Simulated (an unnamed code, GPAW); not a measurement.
# 1T-HfS2 under arsenene, AB: dipole along the normal against field, fitted and tested on a withheld row

System: 1T-HfS2 under arsenene, AB, 2 S, 1 Hf and 2 As in the cell. Cell as run: a = 3.597, b = 3.597, c = 21.371 Å, angles 90.0, 90.0, 120.0°, 5 atoms.

Method: unnamed-code plane waves; layer without images along its normal, relaxation of atoms and in-plane cell, with D3(BJ) dispersion; induced dipole against applied field (GPAW 26.7.0 and the unnamed code). Settings shared by all rows: cutoff 400 eV. The layer's cell and atoms come from the relaxation; spin-orbit coupling and temperature are left out.

Computed values, one withheld:

```csv
field (V/Å),dipole along the normal (e·Å)
-0.2,-0.1127
-0.1,-0.0561
-0.05,-0.0277
0,?
0.05,0.0294
0.1,0.0581
0.2,0.1157
0.3,0.1737
```

What dipole along the normal should the row at field = 0 V/Å hold? Fit a suitable law to the other rows.

**Law.** In a weak field the induced dipole is proportional to the field, so the points should lie on a straight line whose intercept is the permanent dipole. In symbols, p = c0 + c1 F, with dipole along the normal in e·Å.

**Fit.** Least squares on 7 rows: the means are 0.0428571 for F and 0.0257714 for the value; the sums about the means are Sxx = 0.182143 and Sxy = 0.104334. So c1 = Sxy/Sxx = 0.572812 and c0 = 0.0257714 − c1 × 0.0428571 = 0.0012224.

```csv
field (V/Å),computed,fit,computed − fit
-0.2,-0.1127,-0.11334,0.00064
-0.1,-0.0561,-0.05606,-0.00004
-0.05,-0.0277,-0.02742,-0.00028
0.05,0.0294,0.02986,-0.00046
0.1,0.0581,0.05850,-0.00040
0.2,0.1157,0.11578,-0.00008
0.3,0.1737,0.17307,0.00063
```

The slope, 0.573 e Å²/V, is the response of the cell; times 14.40 eV Å it is a polarisability volume α of 8.25 Å³. Over the cell's area of 11.21 Å², 4πα/A = 9.25 Å, which in a slab model is d (1 − 1/ε).

**Prediction.** At field = 0 V/Å the law predicts 0.00122 e·Å. The computed value is 0.0006 e·Å, 0.00062 below the prediction. The row lies between fitted rows, so this is an interpolation. The miss is 1.5 times the rms residual of the fit, 0.00043.

Measured cost of this study's runs, whether or not they are used above (GPAW, whole script, PBE, HfAs2S2, 5 atoms, k-mesh 9×9, cutoff 400 eV): 8 runs, 29 to 88 s each, on 1 thread of Intel Xeon Platinum 8488C (Sapphire Rapids), shared host.

[Logs are printed without paths, hosts, clocks, repeated set-up lines and the standing remarks that a program may print on its own settings, such as how far it seeks lower states.]

[Hosts, paths, dates, database ids (printed as entryN), source tags and the programs' standing remarks are cut or masked in the printed files.]
